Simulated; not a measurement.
# Dielectric response of AgBr (001) films, part 4 of 5

How well do thin rocksalt AgBr (001) films screen a perpendicular field?

Plane-wave DFT, PBE, built-in PAW (the session's first sound run).

So far. Step 17 (Response with the atoms relaxed, 10 atoms, units 5): The induced dipole is that of a conductor 14.23 Å thick. Step 18 (Relaxing the film, 16 atoms, units 8): The gap is 0.70 eV, with the valence edge 5.39 eV and the conduction edge 4.68 eV under the upper vacuum level.

## 20. The relaxed film, single point, 16 atoms, units 8

The next thickness, treated alike, so that differences show the interior and the faces cancel.

Contents of input.yaml:

```yaml
crystal:
  lattice:
    - [4.08000613, 0.0, 0.0]
    - [0.0, 4.08000613, 0.0]
    - [0.0, 0.0, 38.195]
  atoms:
    - { symbol: Ag, position: [0.5, 0.5, 0.2319154372] }
    - { symbol: Br, position: [0.0, 0.0, 0.2260918354] }
    - { symbol: Ag, position: [0.0, 0.0, 0.3035080477] }
    - { symbol: Br, position: [0.5, 0.5, 0.3068325974] }
    - { symbol: Ag, position: [0.5, 0.5, 0.3845007276] }
    - { symbol: Br, position: [0.0, 0.0, 0.3831013016] }
    - { symbol: Ag, position: [0.0, 0.0, 0.4605930926] }
    - { symbol: Br, position: [0.5, 0.5, 0.461453853] }
    - { symbol: Ag, position: [0.5, 0.5, 0.5394069076] }
    - { symbol: Br, position: [0.0, 0.0, 0.5385461477] }
    - { symbol: Ag, position: [0.0, 0.0, 0.6154992719] }
    - { symbol: Br, position: [0.5, 0.5, 0.6168986997] }
    - { symbol: Ag, position: [0.5, 0.5, 0.6964919525] }
    - { symbol: Br, position: [0.0, 0.0, 0.6931674023] }
    - { symbol: Ag, position: [0.0, 0.0, 0.76808456] }
    - { symbol: Br, position: [0.5, 0.5, 0.7739081657] }
kpoints:
  mp_grid: { grid: [6, 6, 1] }
hamiltonian:
  xc: pbe
scf:
  occupations: { method: fixed }
  convergence: { dr2_threshold: 1.0e-09 }
efield:
  axis: 3
  dipole_correction: true
  ramp_position: 0.97
  ramp_width: 0.06
output:
  eigenvalues: true
  dos: { projected: true, e_range: [-7, 7] }
  write_potential: true
  write_density: true
  volumetric_format: npy
checkpoint:
  write: end8.run
  compress: false
  write_wavefunctions: false
```

Command:

```console
> dft run input.yaml --threads 4 --pin off --max-ram 8192MiB --backend cpu --events-out ev --progress --plain --runs-dir out
```

Numbers of over 12 decimals in the logs are rounded to 6 here.

Log:

```text
[...]
Crystal: 16 atoms, lattice volume = 635.811 Å³
Basis set: ecut = 420 eV, 12471 PW (Γ)
Bands: 125, of which v1, the nominal top of the filled ones, is band 104 counted from 1 (103 counted from 0)
Symmetry: 8 space group operations
k-points: 10 of 36
[...]
k-point 0: bands = [... 100 lower, 0.9798, 1.0406, 1.2349, 1.2364, 3.3845, 3.6911, 4.1978, 4.4047, ... 17 higher]
  k-point 1: bands = [... 100 lower, 1.5114, 1.5936, 1.7978, 1.8016, 4.3151, 4.4756, 4.8207, 5.0708, ... 17 higher]
  k-point 2: bands = [... 100 lower, 2.2652, 2.2735, 2.3210, 2.3398, 5.8935, 5.8988, 5.9972, 6.1892, ... 17 higher]
  k-point 9: bands = [... 100 lower, 1.0354, 1.0354, 1.1325, 1.1325, 4.3151, 4.3151, 4.6234, 4.6234, ... 17 higher]
[key lines of the parts left out:]
SCF converged after 9 iterations
Free energy (F): -82994.712860 eV
Fermi energy:    2.679948 eV
Dipole field:    D = -0.000000 V/Å  (p = -0.000000 e·Å, saw-weighted, corrected)
Work function:   Φ+ = 5.3877 eV   Φ− = 5.3877 eV
```

Wall time 36 s (4 threads of Arm Neoverse V1, shared host); peak memory 2.1 GiB.

Running mean over 2.885 Å of the planar mean; the ramp of the sawtooth is left out. The electron's electrostatic potential energy less the highest filled level by z:

```tsv
z (Å)	electron's electrostatic potential energy less the highest filled level (eV)
4	5.39
5	5.38
6	5.25
7	2.85
8	-2.10
9	-2.92
10	-2.67
11	-2.97
12	-2.89
13	-2.33
14	-2.71
15	-2.86
16	-2.50
17	-2.83
18	-2.85
19	-2.41
20	-2.79
21	-2.87
22	-2.49
23	-2.83
24	-2.80
25	-2.31
26	-2.81
27	-2.99
28	-2.66
29	-2.93
30	-2.48
31	1.74
32	5.14
33	5.38
34	5.39
```

The gap is 0.70 eV, with the valence edge 5.39 eV and the conduction edge 4.68 eV under the upper vacuum level.

## 21. Atoms held, 16 atoms, units 8, field 0.1 V/Å

input.yaml, as its differences from that of step 20:

```diff
@@ -28,3 +28,3 @@
   occupations: { method: fixed }
-  convergence: { dr2_threshold: 1.0e-09 }
+  convergence: { dr2_threshold: 1.0e-10 }
 efield:
@@ -34,5 +34,4 @@
   ramp_width: 0.06
+  amplitude: 0.1
 output:
-  eigenvalues: true
-  dos: { projected: true, e_range: [-7, 7] }
   write_potential: true
@@ -40,5 +39 @@
   volumetric_format: npy
-checkpoint:
-  write: end8.run
-  compress: false
-  write_wavefunctions: false
```

Log:

```text
[...]
Crystal: 16 atoms, lattice volume = 635.811 Å³
Basis set: ecut = 420 eV, 12471 PW (Γ)
Bands: 125, of which v1, the nominal top of the filled ones, is band 104 counted from 1 (103 counted from 0)
Symmetry: 8 space group operations
k-points: 10 of 36
[...]
k-point 0: bands = [... 100 lower, 1.0636, 1.0644, 1.0926, 1.3848, 3.3423, 3.7096, 4.1956, 4.3969, ... 17 higher]
  k-point 1: bands = [... 100 lower, 1.5831, 1.5929, 1.7563, 1.8936, 4.2460, 4.5099, 4.8268, 5.0555, ... 17 higher]
  k-point 2: bands = [... 100 lower, 2.2955, 2.3010, 2.3772, 2.4209, 5.7407, 5.9659, 6.0402, 6.1861, ... 17 higher]
  k-point 9: bands = [... 100 lower, 0.9887, 1.0312, 1.1541, 1.2380, 4.1969, 4.3786, 4.6258, 4.6448, ... 17 higher]
[key lines of the parts left out:]
SCF converged after 13 iterations
Free energy (F): -82994.721887 eV
Fermi energy:    2.778947 eV
Dipole field:    D = 0.051381 V/Å  (p = 0.180537 e·Å, saw-weighted, corrected)
```

The job ended after 40 s (4 threads; peak memory 2 GiB).

The dipole is 0.181 e·Å, and the gap on the mesh 0.563 eV.

## 22. Atoms held, 16 atoms, units 8, field -0.1 V/Å

input.yaml, as its differences from that of step 21:

```diff
@@ -34,3 +34,3 @@
   ramp_width: 0.06
-  amplitude: 0.1
+  amplitude: -0.1
 output:
```

Log:

```text
[...]
Crystal: 16 atoms, lattice volume = 635.811 Å³
Basis set: ecut = 420 eV, 12471 PW (Γ)
Bands: 125, of which v1, the nominal top of the filled ones, is band 104 counted from 1 (103 counted from 0)
Symmetry: 8 space group operations
k-points: 10 of 36
[...]
k-point 0: bands = [... 100 lower, 1.0636, 1.0644, 1.0926, 1.3848, 3.3423, 3.7096, 4.1956, 4.3969, ... 17 higher]
  k-point 1: bands = [... 100 lower, 1.5831, 1.5929, 1.7563, 1.8936, 4.2460, 4.5099, 4.8268, 5.0555, ... 17 higher]
  k-point 2: bands = [... 100 lower, 2.2955, 2.3010, 2.3772, 2.4209, 5.7407, 5.9659, 6.0402, 6.1861, ... 17 higher]
  k-point 9: bands = [... 100 lower, 0.9887, 1.0312, 1.1541, 1.2380, 4.1969, 4.3786, 4.6258, 4.6448, ... 17 higher]
[key lines of the parts left out:]
SCF converged after 13 iterations
Free energy (F): -82994.721887 eV
Fermi energy:    2.778946 eV
Dipole field:    D = -0.051381 V/Å  (p = -0.180537 e·Å, saw-weighted, corrected)
```

Elapsed: 40 s, on 4 threads; peak memory 2 GiB; 2.6 min of CPU time.

The dipole is -0.181 e·Å, and the gap on the mesh 0.563 eV.

## 23. Response with the atoms held, 16 atoms, units 8

This step: plane-wave DFT, PBE, built-in PAW; response to a field along the normal, atoms held.

Local field over the applied field, running mean. From the potentials at -0.1 and 0.1 V/Å; running mean over 2.885 Å, taken twice. The local field over applied field by z:

```tsv
z (Å)	local field over applied field
4	0.991
5	0.967
6	0.857
7	0.648
8	0.407
9	0.241
10	0.178
11	0.171
12	0.174
13	0.176
14	0.175
15	0.173
16	0.173
17	0.173
18	0.173
19	0.174
20	0.173
21	0.173
22	0.173
23	0.173
24	0.175
25	0.176
26	0.175
27	0.171
28	0.175
29	0.222
30	0.366
31	0.600
32	0.824
33	0.954
```

The induced dipole is that of a conductor 19.62 Å thick.

## 24. Field on, atoms free, 16 atoms, units 8, field 0.05 V/Å

This step: plane-wave DFT, PBE, built-in PAW.

The same pair of relaxations in the field for this thickness.

input.yaml, as its differences from that of step 22:

```diff
@@ -34,3 +34,6 @@
   ramp_width: 0.06
-  amplitude: -0.1
+  amplitude: 0.05
+relax:
+  f_tol: 0.0006
+  max_steps: 70
 output:
```

Log:

```text
[...]
Crystal: 16 atoms, lattice volume = 635.811 Å³
Basis set: ecut = 420 eV, 12471 PW (Γ), exchange–correlation on 60×60×512 points (8 copies of the dense FFT grid, shifted against one another)
Bands: 125, of which v1, the nominal top of the filled ones, is band 104 counted from 1 (103 counted from 0)
Symmetry: 8 space group operations
k-points: 10 of 36
[...]
- { symbol: Br, position: [0.5, 0.5, 0.461358] }
    - { symbol: Ag, position: [0.5, 0.5, 0.539513] }
    - { symbol: Br, position: [0, 0.0, 0.538463] }
    - { symbol: Ag, position: [0, 0.0, 0.615578] }
    - { symbol: Br, position: [0.5, 0.5, 0.616798] }
    - { symbol: Ag, position: [0.5, 0.5, 0.696636] }
    - { symbol: Br, position: [0, 0.0, 0.693106] }
    - { symbol: Ag, position: [0, 0.0, 0.768158] }
    - { symbol: Br, position: [0.5, 0.5, 0.773831] }
[key lines of the parts left out:]
SCF converged after 5 iterations
Free energy (F): -82994.715359 eV
Fermi energy:    2.686449 eV
Dipole field:    D = 0.029740 V/Å  (p = 0.104498 e·Å, saw-weighted, corrected)
```

Wall time 1.8 min (4 threads); peak memory 1.9 GiB.

The relaxation took 5 steps and lowered the energy by 3.6e-4 eV; the largest force on the free atoms ends at 3.5e-4 eV/Å.

The dipole is 0.104 e·Å, and the gap on the mesh 0.697 eV.

## 25. Field on, atoms free, 16 atoms, units 8, field -0.05 V/Å

The opposite sign, again from the field-free geometry; the difference of the two cancels what relaxes without a field.

input.yaml, as its differences from that of step 24:

```diff
@@ -34,3 +34,3 @@
   ramp_width: 0.06
-  amplitude: 0.05
+  amplitude: -0.05
 relax:
```

Log:

```text
[...]
Crystal: 16 atoms, lattice volume = 635.811 Å³
Basis set: ecut = 420 eV, 12471 PW (Γ), exchange–correlation on 60×60×512 points (8 copies of the dense FFT grid, shifted against one another)
Bands: 125, of which v1, the nominal top of the filled ones, is band 104 counted from 1 (103 counted from 0)
Symmetry: 8 space group operations
k-points: 10 of 36
[...]
- { symbol: Br, position: [0.5, 0.5, 0.461542] }
    - { symbol: Ag, position: [0.5, 0.5, 0.539337] }
    - { symbol: Br, position: [0, 0.0, 0.538641] }
    - { symbol: Ag, position: [0, 0.0, 0.615407] }
    - { symbol: Br, position: [0.5, 0.5, 0.617001] }
    - { symbol: Ag, position: [0.5, 0.5, 0.696398] }
    - { symbol: Br, position: [0, 0.0, 0.693242] }
    - { symbol: Ag, position: [0, 0.0, 0.768017] }
    - { symbol: Br, position: [0.5, 0.5, 0.774042] }
[key lines of the parts left out:]
SCF converged after 6 iterations
Free energy (F): -82994.715359 eV
Fermi energy:    2.686558 eV
Dipole field:    D = -0.029728 V/Å  (p = -0.104456 e·Å, saw-weighted, corrected)
```

Elapsed: 1.7 min, on 4 threads; peak memory 1.9 GiB.

The relaxation took 5 steps and lowered the energy by 3.6e-4 eV; the largest force on the free atoms ends at 2.3e-4 eV/Å.

The dipole is -0.104 e·Å, and the gap on the mesh 0.697 eV.

## 26. Response with the atoms relaxed, 16 atoms, units 8

This step: plane-wave DFT, PBE, built-in PAW; response to a field along the normal, atoms relaxed.

Local field over the applied field, running mean. From the potentials at -0.05 and 0.05 V/Å; running mean over 2.885 Å, taken twice. Local field over applied field against z:

```tsv
z (Å)	local field over applied field
4	0.991
5	0.941
6	0.797
7	0.618
8	0.419
9	0.209
10	0.0280
11	-0.0770
12	-0.0351
13	0.0500
14	0.106
15	0.0774
16	0.0325
17	0.0116
18	0.0384
19	0.0459
20	0.0500
21	0.0184
22	0.0317
23	0.0501
24	0.112
25	0.0537
26	0.00686
27	-0.0924
28	0.0185
29	0.137
30	0.402
31	0.565
32	0.777
33	0.911
```

The induced dipole is that of a conductor 22.71 Å thick.

## 27. Electronic ε from the series

This step: plane-wave DFT, PBE, built-in PAW; permittivity from the thickness series, atoms held.

Each added layer adds t(1 − 1/ε) to the dipole term, so the slope against thickness gives ε without a choice of where the film ends.

This step gave:

```
slope                : 0.8242
intercept of the fit : 2.374 Å
ε of the interior    : 5.689
```

The equivalent conductor thickness by distance between the outer atoms:

```tsv
distance between the outer atoms (Å)	equivalent conductor thickness (Å)
6.06	7.38
12.02	12.3
20.92	19.6
```

By hand, from the thinnest and the thickest film: slope = (19.625 − 7.376) / (20.924 − 6.060) = 0.824, so ε = 1/(1 − 0.824) = 5.68.

## 28. Static ε from the series

This step: plane-wave DFT, PBE, built-in PAW; permittivity from the thickness series, atoms relaxed.

The same fit for the relaxed films. The nearer its slope lies to 1, the more ε hangs on small errors.

Numbers from this step:

```yaml
slope: 0.9481
intercept_of_the_fit: 2.863 Å
eps_of_the_interior: 19.25
```

Table of equivalent conductor thickness by distance between the outer atoms:

```tsv
distance between the outer atoms (Å)	equivalent conductor thickness (Å)
6.06	8.63
12.02	14.2
20.93	22.7
```

By hand, from the thinnest and the thickest film: slope = (22.714 − 8.627) / (20.926 − 6.061) = 0.948, so ε = 1/(1 − 0.948) = 19.1. One nm of such a film has the capacitance of 3.9/19.1 = 0.20 nm of SiO₂ (its equivalent oxide thickness).

## 29. The bulk crystal

This step: plane-wave DFT, PBE, built-in PAW.

System of this step: rocksalt AgBr. The structure is cubic, space group Fm-3m (No. 225). Conventional cell: a = 5.770 Å, b = 5.770 Å, c = 5.770 Å, α = 90.00°, β = 90.00°, γ = 90.00°. Nearest to Ag lie 6 Br at 2.88 Å. Nearest to Br lie 6 Ag at 2.88 Å. Farther neighbours and most contacts between anions are not listed.

Band edges are better read in the bulk than in a thin slab, where confinement and surface states shift them. The bulk run gives them against its mean potential.

Contents of input.yaml:

```yaml
crystal:
  lattice:
    - [0.0, 2.885, 2.885]
    - [2.885, 0.0, 2.885]
    - [2.885, 2.885, 0.0]
  atoms:
    - { symbol: Ag, position: [0.0, 0.0, 0.0] }
    - { symbol: Br, position: [0.5, 0.5, 0.5] }
kpoints:
  mp_grid: { grid: [8, 8, 8] }
  band_path: { path: [VBM, CBM], npoints: 1 }
hamiltonian:
  xc: pbe
scf:
  occupations: { method: fixed }
  convergence: { dr2_threshold: 1.0e-09 }
output:
  eigenvalues: true
checkpoint:
  write: bulk.run
  compress: false
  write_wavefunctions: false
```

Log:

```text
[...]
Crystal: 2 atoms, lattice volume = 48.025 Å³
Basis set: ecut = 420 eV, 941 PW (Γ)
Bands: 17, of which v1, the nominal top of the filled ones, is band 13 counted from 1 (12 counted from 0)
Symmetry: 48 space group operations
[...]
k-points: 29 of 512
[...]
SCF iter   1: F=—  HF=-10374.356090 eV  |F-HF|=—  |Δ(HF+E_count)|=         —  Δρ=3.50e-4  dr2=3.78e-5  ethr=1.77e-3  ⟨swp⟩=5.0  Hψ=2044  notcnv=0  defer=50
[...]
SCF iter   7: F=-10374.357836 eV  HF=-10374.357836 eV  |F-HF|=7.28e-12  |Δ(HF+E_count)|=   2.18e-9  Δρ=1.36e-7  dr2=5.36e-12  ethr=3.85e-12  ⟨swp⟩=4.4  Hψ=1531  notcnv=0
SCF 1 converged in 7 iterations: F = -10374.357836 eV  dr2 = 5.36e-12
[...]
SCF converged after 7 iterations
Free energy (F): -10374.357836 eV
[...]
Internal energy: -10374.357836 eV  (E = F + TS)
E sigma→0 (E₀):  -10374.357836 eV
Fermi energy:    7.948616 eV
[...]
--- Band table (eV; the first three rows and the last of 29) ---
  k-point 0: bands = [... 9 lower, 5.2163, 6.0695, 6.0695, 6.0695, 8.6245, 17.8762, 17.8762, 17.8762]
  k-point 1: bands = [... 9 lower, 5.2577, 5.7232, 6.5245, 6.5245, 9.4611, 16.5395, 17.4990, 17.4990]
  k-point 2: bands = [... 9 lower, 5.3600, 5.6883, 7.2018, 7.2018, 10.8100, 15.1071, 16.1901, 16.1901]
  k-point 28: bands = [... 9 lower, 5.6182, 5.7111, 5.7111, 6.4605, 11.7137, 15.0910, 15.6224, 15.6224]
```

It took 1 s on 4 threads; peak memory 0.3 GiB.

Numbers from this step:

| Item | Value |
| --- | --- |
| gap on the k-mesh | 0.6759 eV |
| gap along the path | 0.6759 eV |
| smallest direct gap along the path | 2.555 eV |
| gap, the smaller of path and mesh | 0.6759 eV |

The gap is 0.68 eV.

## 30. Band edges against the vacuum, levels PBE

This step: plane-wave DFT, PBE, built-in PAW; band edges against the vacuum, bulk levels by PBE.

System of this step: AgBr (001), 8 units. The cell holds 16 atoms: 8 Ag and 8 Br. Cell: a = 4.080 Å, b = 4.080 Å, c = 38.195 Å, α = 90.0°, β = 90.0°, γ = 90.0°. It derives from AgBr (rocksalt AgBr). Vacuum lies along c.

The averaged potential in the middle of the thickest slab ties the bulk's levels to the vacuum level.

Contents of align.yaml:

```yaml
surface:
  bulk: { run: bulk.run }
  slab: { run: end8.run, axis: 3 }
  face: plus
  period: 2.885
```

Command:

```console
> dft align-bands align.yaml -- --threads 4 --pin off
```

Log:

```text
plus face
ionisation energy 5.122 eV
electron affinity 4.447 eV
  bulk: levels by pbe on the potential of pbe; from 17.66 to 20.54 Å its average varies by 0.4963 eV and climbs by +0.0000; the bulk's density to 3.20 % (its layers are strained against the bulk's: take a thicker slab or side, or run the bulk at their strain)
  vacuum: slopes by 0.0000 eV/Å; line-up 8.0572 eV
  the slab's own level stands -0.265 eV from the bulk's
  of the slab's run: its band edges are its mesh's, and a band can turn off it. A run with kpoints.band_path: { path: [VBM, CBM], npoints: 1 } finds the zone's; about 19.098 Å the layers repeat after 2.9774 Å and not after the period of 2.8850 Å: give that distance, and run the bulk at this side's strain, or take a thicker slab or side; the potential's macroscopic average varies by 0.4963 eV from 17.655 to 20.540 Å, more than 0.03 eV: the crystal is too thin there to have an interior, or the window reaches out of it, or the period is not the layers'
```

The job ended after 0.06 s (4 threads).

Numbers from this step:

```yaml
ionisation_energy: 5.122 eV
electron_affinity: 4.447 eV
slab_level_shift: -0.2654 eV
```

Check by hand: ionisation energy less affinity, 5.12 − (4.45) = 0.68 eV, is the bulk gap at this level.

The program warns that the averaged potential varies by 0.50 eV in the slab's middle, which these edges carry as an error.

(Part 4 of 5 ends here.)

[Logs are printed without paths, hosts, clocks, repeated set-up lines and the standing remarks that a program may print on its own settings, such as how far it seeks lower states.]

[Hosts, paths, dates, database ids (printed as entryN), source tags and the programs' standing remarks are cut or masked in the printed files.]

[Maps of the electrostatic potential energy from the program leave out the sawtooth potential of an applied field or a dipole correction, so their vacuum need not be flat; planar profiles and work functions include it.]
